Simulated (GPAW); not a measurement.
# Dielectric function and optical constants of TiSe2

Aim: the dielectric function of TiSe2, and the optical constants that follow from it. The cell comes from an older database entry, whose edges can differ from later determinations, mostly by under a per cent.

Calculated with GPAW 26.7.0; DFT, PBE, plane-wave PAW (GPAW data sets), scalar-relativistic, RPA, optical limit.

## Step 1: The starting structure

Symmetry: P-3m1, No. 164, trigonal system. The conventional cell has a = 3.536 Å, b = 3.536 Å, c = 6.004 Å, α = 90.00°, β = 90.00°, γ = 120.00°. Nearest to Se lie 3 Ti at 2.55 Å. Nearest to Ti lie 6 Se at 2.55 Å. Farther neighbours and most contacts between anions are not listed.

## Step 2: Ground state

First the ground state: is it a metal or has it a gap?

This step: DFT, PBE, plane-wave PAW (GPAW data sets), scalar-relativistic, ground state (GPAW 26.7.0).

Input file gs.py:

```python
from ase import Atoms
from ase.dft.bandgap import bandgap
from gpaw import GPAW, PW, FermiDirac

atoms = Atoms(['Se', 'Se', 'Ti'],
              cell=[[3.536000000010, 0.000000000000, 0.000000000000],
                    [-1.768000000005, 3.062265827791, 0.000000000000],
                    [0.000000000000, 0.000000000000, 6.004000000000]],
              scaled_positions=[[0.666666666667, 0.333333333333, 0.744800000000],
                                [0.333333333333, 0.666666666667, 0.255200000000],
                                [0.000000000000, 0.000000000000, 0.000000000000]],
              pbc=[True, True, True])
atoms.calc = GPAW(mode=PW(500), xc='PBE', kpts={'size': (7, 7, 4), 'gamma': True},
                  occupations=FermiDirac(0.05), maxiter=150, txt='gs.txt')
print('energy (eV)', atoms.get_potential_energy())
print('Fermi level (eV)', atoms.calc.get_fermi_level())
print('valence electrons', atoms.calc.get_number_of_electrons())
print('gap (eV)', bandgap(atoms.calc, output=None)[0])
print('direct gap (eV)', bandgap(atoms.calc, direct=True, output=None)[0])
atoms.calc.write('gs.gpw')
```

Launch:

```
> OMP_NUM_THREADS=1 python gs.py
```

Numbers of over 12 decimals in the logs are rounded to 6 here.

What it wrote:

```text
__  _  _
 | _ |_)|_||  |
 |__||  | ||/\| - 26.7.0

Versions:
  Python: 3.12.14
  ASE:    3.29.0
  Numpy:  2.5.5
  Scipy:  1.18.1
  Libxc:  7.0.0

Input parameters:
  mode=PW(ecut=500.0),
  kpts=MonkhorstPack(size=(7, 7, 4), gamma=True),
  maxiter=150,
  occupations=Occupations(name='fermi-dirac', width=0.05, fixmagmom=False),
  xc=XC(name='PBE')

Diagonalizing LCAO Hamiltonian
Converting LCAO to pw mode

            Se

         Se

       Ti

Atoms  # Å, Bohr magnetons
|   | symbol |         x |        y |        z |    initial magnetic moments |
| 0 |     Se |  1.768000 | 1.020755 | 4.471779 | ( 0.0000,  0.0000,  0.0000) |
| 1 |     Se | -0.000000 | 2.041511 | 1.532221 | ( 0.0000,  0.0000,  0.0000) |
| 2 |     Ti |  0.000000 | 0.000000 | 0.000000 | ( 0.0000,  0.0000,  0.0000) |

Unit cell  # Å
| periodic |         x |        y |        z |  lengths |     angles |
|      yes |  3.536000 | 0.000000 | 0.000000 | 3.536000 |  90.000000 |
|      yes | -1.768000 | 3.062266 | 0.000000 | 3.536000 |  90.000000 |
|      yes |  0.000000 | 0.000000 | 6.004000 | 6.004000 | 120.000000 |

Number of symmetries: 12
Symmetry operations  # r_c * U_cc + t_c -> r_c
|    | kind |            matrix            |
|  0 |  σ   |  1, 1, 0,  0,-1, 0,  0, 0, 1 |
|  1 |  S6  |  1, 1, 0, -1, 0, 0,  0, 0,-1 |
|  2 |  E   |  1, 0, 0,  0, 1, 0,  0, 0, 1 |
|  3 |  C2  |  1, 0, 0, -1,-1, 0,  0, 0,-1 |
|  4 |  C2  |  0, 1, 0,  1, 0, 0,  0, 0,-1 |
|  5 |  C3  |  0, 1, 0, -1,-1, 0,  0, 0, 1 |
|  6 |  S6  |  0,-1, 0,  1, 1, 0,  0, 0,-1 |
|  7 |  σ   |  0,-1, 0, -1, 0, 0,  0, 0, 1 |
|  8 |  σ   | -1, 0, 0,  1, 1, 0,  0, 0, 1 |
|  9 |  i   | -1, 0, 0,  0,-1, 0,  0, 0,-1 |
| 10 |  C3  | -1,-1, 0,  1, 0, 0,  0, 0, 1 |
| 11 |  C2  | -1,-1, 0,  0, 1, 0,  0, 0,-1 |

BZ-sampling:
  Number of BZ points: 196
  Number of IBZ points: 28

  Monkhorst-Pack size: [7, 7, 4]
  Monkhorst-Pack shift: [0.0, 0.0, 0.125]

K-points  # in reciprocal-cell coordinates
|     |                                coordinates |     weight |
|   0 | (  0.00000000,   0.00000000,   0.00000000) | 0.00510204 |
|   1 | (  0.00000000,   0.00000000,   0.25000000) | 0.01020408 |
|   2 | (  0.00000000,   0.00000000,   0.50000000) | 0.00510204 |
|   3 | (  0.14285714,   0.00000000,  -0.25000000) | 0.03061224 |
|   4 | (  0.14285714,   0.00000000,   0.00000000) | 0.03061224 |
|   5 | (  0.14285714,   0.00000000,   0.25000000) | 0.03061224 |
|   6 | (  0.14285714,   0.00000000,   0.50000000) | 0.03061224 |
|   7 | (  0.28571429,  -0.14285714,   0.00000000) | 0.03061224 |
|   8 | (  0.28571429,  -0.14285714,   0.25000000) | 0.06122449 |
|   9 | (  0.28571429,  -0.14285714,   0.50000000) | 0.03061224 |
| ... |                                            |            |
|  27 | (  0.42857143,   0.42857143,   0.50000000) | 0.03061224 |

Plane wave coefficients: 1672
Cutoff: 500.0 eV

Spin-components: 1 (collinear spins)
Bands:           19
Projectors:      16
Spin-degeneracy: 2
Datatype:        complex128

Parallelization:
  kpt:    1
  domain: 1
  band:   1

Density:
  Valence electrons: 24.0
  Components: 1
  Grid points: [20 20 32]
  Charge: 0.0  # |e|

Potential:
  Grid points: [20 20 32]

species:
  Se:
    name:    Selenium
    id:
    Z:       34.0
    valence: 6
    core:    28
    charge:  0.0  # [|e|]
    compensation charges:
      type: gauss
      rc: 0.27  # [Å]
      lmax: 2
    cutoffs:
      filter: 1.77  # [Å]
      core: 2.67  # [Å]
    projectors
    | kind |    occ | energy [eV] | rcut [Å] |
    |   4s |  2.000 |     -17.277 |    0.847 |
    |   4p |  4.000 |      -6.512 |    1.005 |
    |    s |        |       9.935 |    0.847 |
    |    p |        |      20.699 |    1.005 |
    |    d |        |       0.000 |    0.847 |

    Using partial waves for Se as LCAO basis

  Ti:
    name:    Titanium
    id:
    Z:       22.0
    valence: 12
    core:    10
    charge:  0.0  # [|e|]
    compensation charges:
      type: gauss
      rc: 0.38  # [Å]
      lmax: 2
    cutoffs:
      filter: 2.23  # [Å]
      core: 1.02  # [Å]
    projectors
    | kind |    occ | energy [eV] | rcut [Å] |
    |   3s |  2.000 |     -62.623 |    1.270 |
    |   4s |  2.000 |      -4.466 |    1.270 |
    |   3p |  6.000 |     -38.862 |    1.058 |
    |   4p |  0.000 |      -1.466 |    1.058 |
    |   3d |  2.000 |      -4.258 |    1.058 |
    |    d |        |      22.953 |    1.058 |

    Using partial waves for Ti as LCAO basis

Reference energy: -155431.078543  # eV

eigensolver:
  PPCG
  Converge bands: occupied
  niter=2

density mixing:
  MSR1-Mixer
  Pratt-step length: 0.05
  Maximum mixing coefficient: 0.75
  Old densities: 10
  SVD Regularization: 0.005
  Good broyden scale: 1.0
  Trust region scale: 1.0
  Backstep threshold: 4.0
  History deletion threshold: 6.0
  Fourier metric: weight=20.0, sigma=0.015

occupation numbers:
  Fermi-Dirac:
    width: 0.0500  # eV

poisson solver:
  ecut: 4000.0  # eV

xc functional:
  name: PBE with 2 nearest neighbor stencil

convergence criteria:
- Maximum [total energy] change in last 3 cyles: 0.0005 eV / valence electron
- Maximum integral of absolute [dens]ity change: 0.0001 electrons / valence electron
- Maximum integral of absolute [eigenst]ate change: 4e-08 eV^2 / valence electron
maximum number of iterations: 150

SCF iterations
|iter     |      energy | eigst |  dens |
|iter:   1||  -17.334321 | -0.08 |       |
|iter:   2||  -17.207410 | -2.29 | -1.14 |
|iter:   3||  -16.973162 | -1.86 | -1.21 |
|iter:   4||  -16.959204 | -2.46 | -1.48 |
|iter:   5||  -16.971171 | -2.92 | -1.82 |
|iter:   6||  -16.963317c| -3.53 | -2.03 |
|iter:   7||  -16.963293c| -4.94 | -2.97 |
|iter:   8||  -16.963291c| -6.02 | -3.46 |
|iter:   9||  -16.963292c| -7.32 | -4.18c|
|iter:  10||  -16.963292c| -7.83c| -4.89c|

Converged in 10 steps
SCF loop duration: 9.890 s (0.989 s/step)
Energy contributions relative to reference atoms: (reference = -155431.078543)

Energy contributions:
  Kinetic:          25.417895
  Coulomb:         -26.319503
  Zero:             -0.058030
  External:          0.000000
  Xc:              -15.999155
  Entropy:          -0.009000
  Spinorbit:         0.000000
  ----------------------------
  Free energy:     -16.967792
  Extrapolated:    -16.963292

dipole moment: (-5.637739, -9.764850, -19.145354)  # |e|*Ang

Fermi level: 6.362
Eigenvalues  # (at kpt = [0.000, 0.000, 0.000])
| band index |      eig [eV] | occ [0-2] |
|          0 |       -51.243 |     2.000 |
|          1 |       -27.477 |     2.000 |
|          2 |       -27.468 |     2.000 |
|          3 |       -27.468 |     2.000 |
|          4 |        -7.611 |     2.000 |
|          5 |        -6.181 |     2.000 |
|          6 |         0.995 |     2.000 |
|          7 |         4.029 |     2.000 |
|          8 |         4.029 |     2.000 |
|          9 |         6.520 |     0.081 |
|         10 |         6.806 |     0.000 |
|         11 |         6.806 |     0.000 |
|         12 |         6.812 |     0.000 |
|         13 |         6.812 |     0.000 |
|         14 |         7.003 |     0.000 |
|         15 |         9.667 |     0.000 |
|         16 |         9.667 |     0.000 |
|        ... |               |           |
|         18 |        12.189 |     0.000 |

No gap
No difference between direct/indirect transitions

--- standard output ---
energy (eV) -16.963292
Fermi level (eV) 6.361694
valence electrons 24.0
gap (eV) 0.0
direct gap (eV) 0.0
```

Wall time 11 s (1 thread of Arm Neoverse V2, shared host); peak memory 0.16 GiB.

Read-outs, printed or worked out from the files:

```
energy       : -16.96 eV
Fermi energy : 6.362 eV
electrons    : 24
```

There are states at the Fermi level within the smearing, so the occupations stay smeared and the carriers get a Drude term.

## Step 3: Bands for the response

At the fixed density, many empty bands are solved on the mesh of the response, since the spectrum sums over them.

This step: DFT, PBE, plane-wave PAW (GPAW data sets), scalar-relativistic, bands at fixed density (GPAW 26.7.0).

Input file nscf.py:

```python
from ase.dft.bandgap import bandgap
from gpaw import GPAW, FermiDirac

calc = GPAW('gs.gpw').fixed_density(kpts={'size': (10, 10, 5), 'gamma': True}, nbands=50, convergence={'bands': 44},
                                    occupations=FermiDirac(0.05), txt='nscf.txt')
print('gap (eV)', bandgap(calc, output=None)[0])
print('direct gap (eV)', bandgap(calc, direct=True, output=None)[0])
print('top band over the Fermi level (eV)', min(calc.get_eigenvalues(kpt=k)[43] for k in range(len(calc.get_ibz_k_points()))) - calc.get_fermi_level())
calc.write('full.gpw', mode='all')
```

Launch:

```
> OMP_NUM_THREADS=1 python nscf.py
```

What it wrote:

```text
Diagonalizing LCAO Hamiltonian
Converting LCAO to pw mode
convergence criteria:
- Maximum integral of absolute [eigenst]ate change: 4e-08 eV^2 / valence electron
maximum number of iterations: 150

SCF iterations
|iter     |      energy | eigst |  dens |
|iter:   1||             | +3.48 |       |
|iter:   2||             | +2.13 |       |
|iter:   3||             | +1.17 |       |
|iter:   4||             | -0.01 |       |
|iter:   5||             | -1.00 |       |
|iter:   6||             | -1.98 |       |
|iter:   7||             | -2.80 |       |
|iter:   8||             | -3.74 |       |
|iter:   9||             | -4.56 |       |
|iter:  10||             | -5.52 |       |
|iter:  11||             | -6.33 |       |
|iter:  12||             | -7.13 |       |
|iter:  13||             | -7.70c|       |
SCF steps: 13
  __  _  _
 | _ |_)|_||  |
 |__||  | ||/\| - 26.7.0

Versions:
  Python: 3.12.14
  ASE:    3.29.0
  Numpy:  2.5.5
  Scipy:  1.18.1
  Libxc:  7.0.0

Input parameters:
  mode=PW(ecut=500.0),
  convergence={'bands': 44},
  gpts=array([20, 20, 32]),
  kpts=MonkhorstPack(size=(10, 10, 5), gamma=True),
  maxiter=150,
  nbands=50,
  occupations=Occupations(name='fermi-dirac', width=0.05, fixmagmom=False),
  parallel={},
  xc=XC(name='PBE')

--- standard output ---
gap (eV) 0.0
direct gap (eV) 0.0
top band over the Fermi level (eV) 26.139719
```

The job ended after 72 s (1 thread; peak memory 0.25 GiB).

## Step 4: Dielectric function, RPA

Transitions between filled and empty bands, summed over the zone, give the optical response, so mesh, band count and broadening shape it.

The induced potential is part of this response.

This step: DFT, PBE, plane-wave PAW (GPAW data sets), scalar-relativistic, RPA, optical limit (GPAW 26.7.0).

Input file df.py:

```python
from gpaw.response.df import DielectricFunction

df = DielectricFunction('full.gpw', frequencies={'type': 'nonlinear', 'domega0': 0.03, 'omega2': 8},
                        ecut=60,
                        eta=0.2,
                        nbands=44,
                        rate=0.1,
                        txt='df.txt')
for direction in ['x', 'z']:
    df.get_dielectric_function(xc='RPA', direction=direction, filename=f'df_{direction}.csv')
```

Launch:

```
> OMP_NUM_THREADS=1 python df.py
```

What it wrote:

```text
Using integrator: PointIntegrator
NonLinearFrequencyDescriptor(from 0.000 to 89.005 eV, 530 points)
Nonperiodic BCs:  [False False False]
Using integrator: PointIntegrator
NonLinearFrequencyDescriptor(from 0.000 to 89.005 eV, 530 points)
Nonperiodic BCs:  [False False False]
Using integrator: PointIntegrator

Calculating chi0 body with:
    Ground state adapter containing:
    Number of spins: 1
    Number of kpoints: 500
    Number of irreducible kpoints: 58
    Number of completely occupied states: 9
    Number of partially occupied states: 15

    Linear response parametrization:
    q_c: [0.0, 0.0, 0.0]
    Number of frequency points: 530
    Planewave cutoff: 60.0
    Number of bands: 44
    Number of planewaves: 67
    Broadening (eta): 0.2

Integrating chi0 body.

Symmetries of q_c:
    Direct symmetries (Uq -> q): 12
    Indirect symmetries (TUq -> q): 0
In total 12 allowed symmetries.

58 groups of equivalent kpoints. 88.4% reduction.

Integral kind: spectral function

Calculating chi0 optical extensions with:
    Ground state adapter containing:
    Number of spins: 1
    Number of kpoints: 500
    Number of irreducible kpoints: 58
    Number of completely occupied states: 9
    Number of partially occupied states: 15

    Linear response parametrization:
    Number of frequency points: 530
    Planewave cutoff: 60.0
    Number of bands: 44
    Number of planewaves: 67
    Broadening (eta): 0.2
Integrating chi0 head and wings.

Symmetries of q_c:
    Direct symmetries (Uq -> q): 12
    Indirect symmetries (TUq -> q): 0
In total 12 allowed symmetries.

58 groups of equivalent kpoints. 88.4% reduction.

Integral kind: spectral function wings

Calculating drude chi0 with:
    Number of frequency points:530
    Plasma frequency decay rate: 0.1 eV

    Ground state adapter containing:
    Number of spins: 1
    Number of kpoints: 500
    Number of irreducible kpoints: 58
    Number of completely occupied states: 9
    Number of partially occupied states: 15

Symmetries of q_c:
    Direct symmetries (Uq -> q): 12
    Indirect symmetries (TUq -> q): 0
In total 12 allowed symmetries.

58 groups of equivalent kpoints. 88.4% reduction.

Integral kind: intraband
Plasma frequency:
[[1.01-0.j 0.  +0.j 0.  +0.j]
 [0.  +0.j 1.01-0.j 0.  +0.j]
 [0.  +0.j 0.  +0.j 0.76-0.j]]
```

Elapsed: 15 s, on 1 thread; peak memory 0.34 GiB.

Sum at mesh points, not converged in k. Im ε against photon energy; read off at these points:

| photon energy (eV) | E ∥ x | E ∥ z |
| --- | --- | --- |
| 0.50 | 8.87 | 3.45 |
| 1.00 | 25.0 | 4.13 |
| 1.14 | 25.7 | 4.22 |
| 1.50 | 21.4 | 5.39 |
| 1.59 | 17.8 | 5.70 |
| 2.00 | 8.89 | 3.81 |
| 2.50 | 8.49 | 3.91 |
| 3.00 | 8.54 | 4.20 |
| 3.50 | 9.19 | 4.78 |
| 4.00 | 8.83 | 4.51 |
| 4.50 | 8.27 | 4.96 |
| 5.00 | 6.37 | 4.95 |
| 5.50 | 5.26 | 4.58 |
| 6.00 | 3.73 | 3.80 |
| 6.50 | 2.47 | 3.95 |
| 7.00 | 2.29 | 3.38 |
| 7.50 | 2.59 | 3.83 |
| 8.00 | 3.36 | 4.80 |
| 8.50 | 4.07 | 6.64 |
| 8.70 | 4.24 | 5.91 |
| 9.00 | 4.11 | 5.95 |
| 9.50 | 3.88 | 4.37 |
| 10.00 | 3.31 | 3.07 |
| 10.50 | 2.52 | 3.05 |
| 11.00 | 2.38 | 2.88 |
| 11.50 | 2.20 | 2.60 |
| 12.00 | 2.09 | 2.27 |
| 12.50 | 1.82 | 2.12 |
| 13.00 | 1.65 | 2.06 |
| 13.50 | 1.35 | 1.97 |
| 14.00 | 1.59 | 1.75 |
| 14.50 | 1.28 | 1.64 |
| 15.00 | 1.15 | 1.34 |
| 15.50 | 1.01 | 1.15 |
| 16.00 | 0.885 | 0.988 |
| 16.50 | 0.913 | 0.839 |
| 17.00 | 0.847 | 0.792 |
| 17.50 | 0.752 | 0.705 |
| 18.00 | 0.641 | 0.690 |
| 18.50 | 0.596 | 0.641 |
| 19.00 | 0.477 | 0.619 |
| 19.50 | 0.436 | 0.592 |
| 20.00 | 0.377 | 0.432 |
| 20.50 | 0.401 | 0.408 |
| 21.00 | 0.360 | 0.365 |
| 21.50 | 0.320 | 0.320 |

(Continued in part 2 of 2.)

[Machine, clock and banner lines and Python warnings are left out of the logs.]

[Logs are printed without paths, hosts, clocks, repeated set-up lines and the standing remarks that a program may print on its own settings, such as how far it seeks lower states.]

[Hosts, paths, dates, database ids (printed as entryN), source tags and the programs' standing remarks are cut or masked in the printed files.]
